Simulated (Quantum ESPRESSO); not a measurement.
# Ta(100) under a row of overlayers, part 2 of 11

Aim: how a monolayer of each of several elements shifts the work function of Ta(100).

Quantum ESPRESSO 7.5; plane-wave DFT, PBE, GBRV ultrasoft pseudopotentials.

So far. Step 2 (Relaxation with pw.x, clean face, with nosym = False): The message: “checkallsym (1): some of the original symmetry operations not satisfied”. The slab starts symmetric, and holding atoms on one side alone breaks that symmetry at the first step; without symmetry the check falls away, at the price of more k points. Step 3 (Relaxation with pw.x, clean face): The relaxation lowers the energy by 32 meV an atom. On the free atoms the largest force ends at 0.000 eV/Å.

### Step 4. Self-consistent run, clean face

Open boundaries by another road: assume_isolated = 'esm' with bc1, the slab centred on z = 0.

clean.esm.in reads:

```
&control
  prefix = 'clean.esm'
  outdir = './out'
  pseudo_dir = './pseudo'
  calculation = 'scf'
  tprnfor = .true.
/
&system
  ibrav = 0
  nat = 5
  ntyp = 1
  ecutwfc = 40
  ecutrho = 200
  occupations = 'smearing'
  smearing = 'mv'
  degauss = 0.02
  assume_isolated = 'esm'
  esm_bc = 'bc1'
/
&electrons
  conv_thr = 1e-07
  mixing_beta = 0.4
  electron_maxstep = 120
  mixing_mode = 'local-TF'
/
ATOMIC_SPECIES
  Ta  180.9479  ta_pbe_v1.uspp.F.UPF
CELL_PARAMETERS angstrom
  3.31000000000000 0.00000000000000 0.00000000000000
  0.00000000000000 3.31000000000000 0.00000000000000
  0.00000000000000 0.00000000000000 22.62000000000000
ATOMIC_POSITIONS crystal
  Ta  0.000000000000 0.000000000000 -0.142306593950
  Ta  0.500000000000 0.500000000000 -0.069141253550
  Ta  0.000000000000 0.000000000000 0.004024086850
  Ta  0.499999990200 0.500000006500 0.078879751450
  Ta  -0.000000013100 0.000000008900 0.142306593950
K_POINTS automatic
  8 8 1 0 0 0
```

Started as:

```sh
OMP_NUM_THREADS=1 mpirun -n 4 pw.x -nk 4 -in clean.esm.in > clean.esm.out
```

What it wrote:

```text
[banner, memory and clock lines left out]
Program PWSCF v.7.5 starts
[citation notice left out]

[...]
Message from routine setup:
[...]
bravais-lattice index     =            0
     lattice parameter (alat)  =       6.2550  a.u.
     unit-cell volume          =    1672.4194 (a.u.)^3
     number of atoms/cell      =            5
     number of atomic types    =            1
     number of electrons       =        65.00
     number of Kohn-Sham states=           40
     kinetic-energy cutoff     =      40.0000  Ry
     charge density cutoff     =     200.0000  Ry
     scf convergence threshold =      1.0E-07
     mixing beta               =       0.4000
     number of iterations used =            8  local-TF  mixing
     Exchange-correlation= SLA  PW   PBE  PBE
                           (   1   4   3   4   0   0   0)

     Effective Screening Medium Method
     Boundary Conditions: Vacuum-Slab-Vacuum
     total charge in unit cell        =   0.0000
     grid points for fit at edges     =        4

[...]
PseudoPot. # 1 for Ta read from file:
     ./pseudo/ta_pbe_v1.uspp.F.UPF
     Pseudo is Ultrasoft + core correction, Zval = 13.0
     Generated by new atomic code, or converted to UPF format
     Using radial grid of  921 points,  7 beta functions with:
                l(1) =   0
                l(2) =   0
                l(3) =   1
                l(4) =   1
                l(5) =   2
                l(6) =   2
                l(7) =   3
     Q(r) pseudized with  6 coefficients,  rinner =    1.300   1.300   1.300
                                                       1.300   1.300   1.300
                                                       1.300

     atomic species   valence    mass     pseudopotential
     Ta               13.00   180.94790     Ta( 1.00)

      8 Sym. Ops. (no inversion) found

[...]
number of k points=    15  Marzari-Vanderbilt smearing, width (Ry)=  0.0200
[...]
Dense  grid:    79701 G-vectors     FFT dimensions: (  30,  30, 200)

     Smooth grid:    57253 G-vectors     FFT dimensions: (  25,  25, 180)

     Initial potential from superposition of free atoms

     starting charge      64.9944, renormalised to      65.0000

     negative rho (up, down):  4.697E-01 0.000E+00
     Starting wfcs are   65 randomized atomic wfcs

     per-process dynamical memory:    74.8 Mb

     Self-consistent Calculation

     iteration #  1     ecut=    40.00 Ry     beta= 0.40
     Davidson diagonalization with overlap
     ethr =  1.00E-02,  avg # of iterations =  1.2

     negative rho (up, down):  4.745E-01 0.000E+00

     total energy              =    -709.13287127 Ry
     estimated scf accuracy    <       3.96991559 Ry

     iteration #  2     ecut=    40.00 Ry     beta= 0.40
[...]
negative rho (up, down):  4.879E-01 0.000E+00

[...]
total energy              =    -708.77115638 Ry
     estimated scf accuracy    <       2.24602001 Ry

     iteration #  3     ecut=    40.00 Ry     beta= 0.40
[...]
negative rho (up, down):  4.778E-01 0.000E+00

[...]
total energy              =    -708.84616584 Ry
     estimated scf accuracy    <       1.42470055 Ry

     iteration #  4     ecut=    40.00 Ry     beta= 0.40
[...]
negative rho (up, down):  4.806E-01 0.000E+00

[...]
total energy              =    -709.14972181 Ry
     estimated scf accuracy    <       1.77406107 Ry

     iteration #  5     ecut=    40.00 Ry     beta= 0.40
[...]
negative rho (up, down):  4.843E-01 0.000E+00

[...]
total energy              =    -709.04044554 Ry
     estimated scf accuracy    <       2.13294387 Ry

     iteration #  6     ecut=    40.00 Ry     beta= 0.40
[...]
negative rho (up, down):  4.824E-01 0.000E+00

[...]
total energy              =    -709.08143620 Ry
     estimated scf accuracy    <       0.63623430 Ry

[...]
iteration # 46     ecut=    40.00 Ry     beta= 0.40
[...]
negative rho (up, down):  4.880E-01 0.000E+00

[...]
total energy              =    -709.13049060 Ry
     estimated scf accuracy    <       0.00000166 Ry

     iteration # 47     ecut=    40.00 Ry     beta= 0.40
[...]
negative rho (up, down):  4.880E-01 0.000E+00

[...]
total energy              =    -709.13049563 Ry
     estimated scf accuracy    <       0.00000022 Ry

     iteration # 48     ecut=    40.00 Ry     beta= 0.40
[...]
negative rho (up, down):  4.880E-01 0.000E+00

[...]
total energy              =    -709.13049105 Ry
     estimated scf accuracy    <       0.00000018 Ry

     iteration # 49     ecut=    40.00 Ry     beta= 0.40
[...]
negative rho (up, down):  4.880E-01 0.000E+00

[...]
End of self-consistent calculation

          k = 0.0000 0.0000 0.0000 (  7143 PWs)   bands (ev):

   -72.1599 -71.8458 -71.2408 -71.1428 -70.9287 -38.6844 -38.5131 -38.5131
   -38.4719 -38.3067 -38.3067 -37.9483 -37.7952 -37.7952 -37.6338 -37.4376
   -37.4376 -37.2995 -37.1836 -37.1836 -11.4110  -9.9552  -8.0209  -7.6825
    -7.4202  -6.8581  -6.8497  -5.1077  -4.0221  -3.8427  -3.4163  -3.4160
    -3.3301  -3.1954  -3.1947  -2.7690  -2.7673  -2.7672  -2.5920  -0.8178

          k = 0.0000 0.1250 0.0000 (  7139 PWs)   bands (ev):

   -72.1586 -71.8437 -71.2357 -71.1451 -70.9298 -38.6884 -38.5489 -38.5047
   -38.4900 -38.3438 -38.2885 -37.9339 -37.8705 -37.7798 -37.5729 -37.4821
   -37.4467 -37.2677 -37.2066 -37.2047 -11.0860  -9.6975  -7.9002  -7.4805
    -7.2058  -6.9239  -6.5087  -5.1296  -4.2346  -4.0010  -3.9349  -3.8002
    -3.5707  -3.2474  -3.1192  -3.1104  -2.7714  -1.9440  -1.8892  -1.8485

[...]
the Fermi energy is    -3.8653 ev

!    total energy              =    -709.13047823 Ry
     estimated scf accuracy    <       0.00000003 Ry
     smearing contrib. (-TS)   =      -0.00061407 Ry
     internal energy E=F+TS    =    -709.12986415 Ry

     The total energy is F=E-TS. E is the sum of the following terms:
     one-electron contribution =    6821.58108879 Ry
     hartree contribution      =   -3433.01485082 Ry
     xc contribution           =    -210.88974139 Ry
     ewald contribution        =   -3886.80636074 Ry

     convergence has been achieved in  49 iterations

     negative rho (up, down):  4.880E-01 0.000E+00

     Forces acting on atoms (cartesian axes, Ry/au):

     atom    1 type  1   force =     0.00000000    0.00000000    0.05527338
     atom    2 type  1   force =     0.00000000    0.00000000   -0.05949513
     atom    3 type  1   force =     0.00000000    0.00000000    0.00406646
     atom    4 type  1   force =     0.00000000    0.00000000   -0.00003006
     atom    5 type  1   force =     0.00000000    0.00000000    0.00015638

     Total force =     0.081310     Total SCF correction =     0.000560

[...]
```

It took 2.3 min on 4 MPI ranks of Arm Neoverse V1, shared host; peak memory 0.87 GiB.

Read from the output:

```
free energy                                                    : -9648.2117 eV
Fermi energy                                                   : -3.865 eV
vacuum line at the lower end of the cell, over the Fermi level : 3.982 eV
vacuum line at the upper end of the cell, over the Fermi level : 3.749 eV
```

The potential energy, planar mean oscillates, so the rows of the table below give means over windows of 1 Å about each position, cut where the curve ends. Its maxima inside the range that stand out by 2 % of the span (Å: eV): -1.6: -4.87, 0.1: -4.93, 1.7: -4.95. Its minima: -2.5: -6.15, -0.8: -6.16, 0.9: -5.81, 2.5: -8.03.

Electrostatic potential energy of an electron; zero at the Fermi level. Table of potential energy, planar mean by z; means over each step:

```csv
z (Å),"potential energy, planar mean (eV)"
-11,3.98
-10,3.98
-9,3.98
-8,3.98
-7,3.96
-6,3.83
-5,2.79
-4,-2.55
-3,-5.58
-2,-5.44
-1,-5.68
0,-5.24
1,-5.53
2,-6.06
3,-6.39
4,-2.43
5,2.67
6,3.61
7,3.73
8,3.75
9,3.75
10,3.75
11,3.75
```

The vacuum levels are read from the outermost 0.7 Å of the cell on either side.

The run needed 49 iterations to bring the estimated error under 1e-07 Ry; the largest force on any atom, held or free, is 1.53 eV/Å.

Inside the slab this potential holds the local part of the pseudopotentials, which can be repulsive at the nuclei; only its value in the vacuum has a meaning of its own.

### Step 5. Projected density of states, clean face

Projections on atomic orbitals tell which layers and orbitals hold the states near the zero of energy.

clean.pdos.in reads:

```
&projwfc
  prefix = 'clean.esm'
  outdir = './out'
  filpdos = 'clean.pdos'
  Emin = -11.865
  Emax = 0.135
  DeltaE = 0.1
  ngauss = 0
  degauss = 0.01
/
```

Started as:

```sh
OMP_NUM_THREADS=1 mpirun -n 4 projwfc.x -in clean.pdos.in > clean.pdos.out
```

What it wrote:

```text
[banner, memory and clock lines left out]
Program PROJWFC v.7.5 starts

          URL

     ./out/clean.esm.save/

     IMPORTANT: XC functional enforced from input :
     Exchange-correlation= PBE
                           (   1   4   3   4   0   0   0)
     Any further DFT definition will be discarded
     Please, verify this is what you really want

     negative rho (up, down):  4.880E-01 0.000E+00

     Gaussian broadening (read from input): ngauss,degauss=   0    0.010000

     Calling projwave ....
     one sub-group per band group will be used

     linear algebra parallelized on   4 procs

  Problem Sizes
  natomwfc =           65
  nx       =           33
  nbnd     =           40
  nkstot   =           15
  npwx     =         1809
  nkb      =          125

     Atomic states used for projection
     (read from pseudopotential files):

     state #   1: atom   1 (Ta ), wfc  1 (l=0 m= 1)
     state #   2: atom   1 (Ta ), wfc  2 (l=1 m= 1)
     state #   3: atom   1 (Ta ), wfc  2 (l=1 m= 2)
     state #   4: atom   1 (Ta ), wfc  2 (l=1 m= 3)
     state #   5: atom   1 (Ta ), wfc  3 (l=2 m= 1)
     state #   6: atom   1 (Ta ), wfc  3 (l=2 m= 2)
     state #   7: atom   1 (Ta ), wfc  3 (l=2 m= 3)
     state #   8: atom   1 (Ta ), wfc  3 (l=2 m= 4)
     state #   9: atom   1 (Ta ), wfc  3 (l=2 m= 5)
     state #  10: atom   1 (Ta ), wfc  4 (l=0 m= 1)
     state #  11: atom   1 (Ta ), wfc  5 (l=1 m= 1)
     state #  12: atom   1 (Ta ), wfc  5 (l=1 m= 2)
     state #  13: atom   1 (Ta ), wfc  5 (l=1 m= 3)
     state #  14: atom   2 (Ta ), wfc  1 (l=0 m= 1)
     state #  15: atom   2 (Ta ), wfc  2 (l=1 m= 1)
     state #  16: atom   2 (Ta ), wfc  2 (l=1 m= 2)
     state #  17: atom   2 (Ta ), wfc  2 (l=1 m= 3)
     state #  18: atom   2 (Ta ), wfc  3 (l=2 m= 1)
     state #  19: atom   2 (Ta ), wfc  3 (l=2 m= 2)
     state #  20: atom   2 (Ta ), wfc  3 (l=2 m= 3)
     state #  21: atom   2 (Ta ), wfc  3 (l=2 m= 4)
     state #  22: atom   2 (Ta ), wfc  3 (l=2 m= 5)
     state #  23: atom   2 (Ta ), wfc  4 (l=0 m= 1)
     state #  24: atom   2 (Ta ), wfc  5 (l=1 m= 1)
     state #  25: atom   2 (Ta ), wfc  5 (l=1 m= 2)
     state #  26: atom   2 (Ta ), wfc  5 (l=1 m= 3)
     state #  27: atom   3 (Ta ), wfc  1 (l=0 m= 1)
     state #  28: atom   3 (Ta ), wfc  2 (l=1 m= 1)
     state #  29: atom   3 (Ta ), wfc  2 (l=1 m= 2)
     state #  30: atom   3 (Ta ), wfc  2 (l=1 m= 3)
     state #  31: atom   3 (Ta ), wfc  3 (l=2 m= 1)
     state #  32: atom   3 (Ta ), wfc  3 (l=2 m= 2)
     state #  33: atom   3 (Ta ), wfc  3 (l=2 m= 3)
     state #  34: atom   3 (Ta ), wfc  3 (l=2 m= 4)
     state #  35: atom   3 (Ta ), wfc  3 (l=2 m= 5)
     state #  36: atom   3 (Ta ), wfc  4 (l=0 m= 1)
     state #  37: atom   3 (Ta ), wfc  5 (l=1 m= 1)
     state #  38: atom   3 (Ta ), wfc  5 (l=1 m= 2)
     state #  39: atom   3 (Ta ), wfc  5 (l=1 m= 3)
     state #  40: atom   4 (Ta ), wfc  1 (l=0 m= 1)
     state #  41: atom   4 (Ta ), wfc  2 (l=1 m= 1)
     state #  42: atom   4 (Ta ), wfc  2 (l=1 m= 2)
     state #  43: atom   4 (Ta ), wfc  2 (l=1 m= 3)
     state #  44: atom   4 (Ta ), wfc  3 (l=2 m= 1)
     state #  45: atom   4 (Ta ), wfc  3 (l=2 m= 2)
     state #  46: atom   4 (Ta ), wfc  3 (l=2 m= 3)
     state #  47: atom   4 (Ta ), wfc  3 (l=2 m= 4)
     state #  48: atom   4 (Ta ), wfc  3 (l=2 m= 5)
     state #  49: atom   4 (Ta ), wfc  4 (l=0 m= 1)
     state #  50: atom   4 (Ta ), wfc  5 (l=1 m= 1)
     state #  51: atom   4 (Ta ), wfc  5 (l=1 m= 2)
     state #  52: atom   4 (Ta ), wfc  5 (l=1 m= 3)
     state #  53: atom   5 (Ta ), wfc  1 (l=0 m= 1)
     state #  54: atom   5 (Ta ), wfc  2 (l=1 m= 1)
     state #  55: atom   5 (Ta ), wfc  2 (l=1 m= 2)
     state #  56: atom   5 (Ta ), wfc  2 (l=1 m= 3)
     state #  57: atom   5 (Ta ), wfc  3 (l=2 m= 1)
     state #  58: atom   5 (Ta ), wfc  3 (l=2 m= 2)
     state #  59: atom   5 (Ta ), wfc  3 (l=2 m= 3)
     state #  60: atom   5 (Ta ), wfc  3 (l=2 m= 4)
     state #  61: atom   5 (Ta ), wfc  3 (l=2 m= 5)
     state #  62: atom   5 (Ta ), wfc  4 (l=0 m= 1)
     state #  63: atom   5 (Ta ), wfc  5 (l=1 m= 1)
     state #  64: atom   5 (Ta ), wfc  5 (l=1 m= 2)
     state #  65: atom   5 (Ta ), wfc  5 (l=1 m= 3)

[... projections of each state ...]
Lowdin Charges:

     Atom #   1: total charge =  12.8817, s =  2.4382,
     Atom #   1: total charge =  12.8817, p =  6.7929, pz=  2.1958, px=  2.2985, py=  2.2985,
     Atom #   1: total charge =  12.8817, d =  3.6507, dz2=  0.7533, dxz=  0.7094, dyz=  0.7094, dx2-y2=  0.7326, dxy=  0.7460,
     Atom #   2: total charge =  13.1088, s =  2.3011,
     Atom #   2: total charge =  13.1088, p =  6.9943, pz=  2.3411, px=  2.3266, py=  2.3266,
     Atom #   2: total charge =  13.1088, d =  3.8135, dz2=  0.6542, dxz=  0.8619, dyz=  0.8619, dx2-y2=  0.6152, dxy=  0.8203,
     Atom #   3: total charge =  12.9518, s =  2.2790,
     Atom #   3: total charge =  12.9518, p =  6.9061, pz=  2.3161, px=  2.2950, py=  2.2950,
     Atom #   3: total charge =  12.9518, d =  3.7667, dz2=  0.6145, dxz=  0.8051, dyz=  0.8051, dx2-y2=  0.7182, dxy=  0.8239,
     Atom #   4: total charge =  13.1518, s =  2.2901,
     Atom #   4: total charge =  13.1518, p =  6.9578, pz=  2.3270, px=  2.3154, py=  2.3154,
     Atom #   4: total charge =  13.1518, d =  3.9039, dz2=  0.6710, dxz=  0.8731, dyz=  0.8731, dx2-y2=  0.6200, dxy=  0.8668,
     Atom #   5: total charge =  12.8600, s =  2.4137,
     Atom #   5: total charge =  12.8600, p =  6.7396, pz=  2.1718, px=  2.2839, py=  2.2839,
     Atom #   5: total charge =  12.8600, d =  3.7067, dz2=  0.7497, dxz=  0.6968, dyz=  0.6968, dx2-y2=  0.7259, dxy=  0.8376,
     Spilling Parameter:   0.0007

Note: The following floating-point exceptions are signalling: IEEE_DIVIDE_BY_ZERO IEEE_UNDERFLOW_FLAG
Note: The following floating-point exceptions are signalling: IEEE_DIVIDE_BY_ZERO IEEE_UNDERFLOW_FLAG
Note: The following floating-point exceptions are signalling: IEEE_DIVIDE_BY_ZERO IEEE_UNDERFLOW_FLAG
Note: The following floating-point exceptions are signalling: IEEE_DIVIDE_BY_ZERO IEEE_UNDERFLOW_FLAG
```

The job ended after 1.5 s (4 MPI ranks; peak memory 0.15 GiB).

This step gave:

```
spilling of the projection : 7.00e-4
```

Projected DOS an atom over height of the atomic layer and energy from the Fermi level. Columns are the atomic layers from the bottom up.

Ten even steps from '0' (0.00 states/eV) to '9' (2.55 states/eV), each cell a mean:
```
82229
93227
63235
53334
65546
76766
55465
33122
23232
35343
33343
23332
12221
01110
01110
00000
00000
00000
00000
00000
00000
00000
```
Columns: height of the atomic layer (Å) from -3.22 to 3.22 (not evenly spaced); rows upwards: energy from the Fermi level (eV) from -8.00 to 1.00.

The atomic orbitals miss 0.1 % of the occupied states; for empty states the projections can miss much more.

(Part 2 of 11 ends here.)

[Logs are printed without paths, hosts, clocks, repeated set-up lines and the standing remarks that a program may print on its own settings, such as how far it seeks lower states.]

[Hosts, paths, dates, database ids (printed as entryN), source tags and the programs' standing remarks are cut or masked in the printed files.]

[Maps of the electrostatic potential energy from the unnamed code leave out the sawtooth potential of an applied field or a dipole correction, so their vacuum need not be flat; planar profiles and work functions include it.]
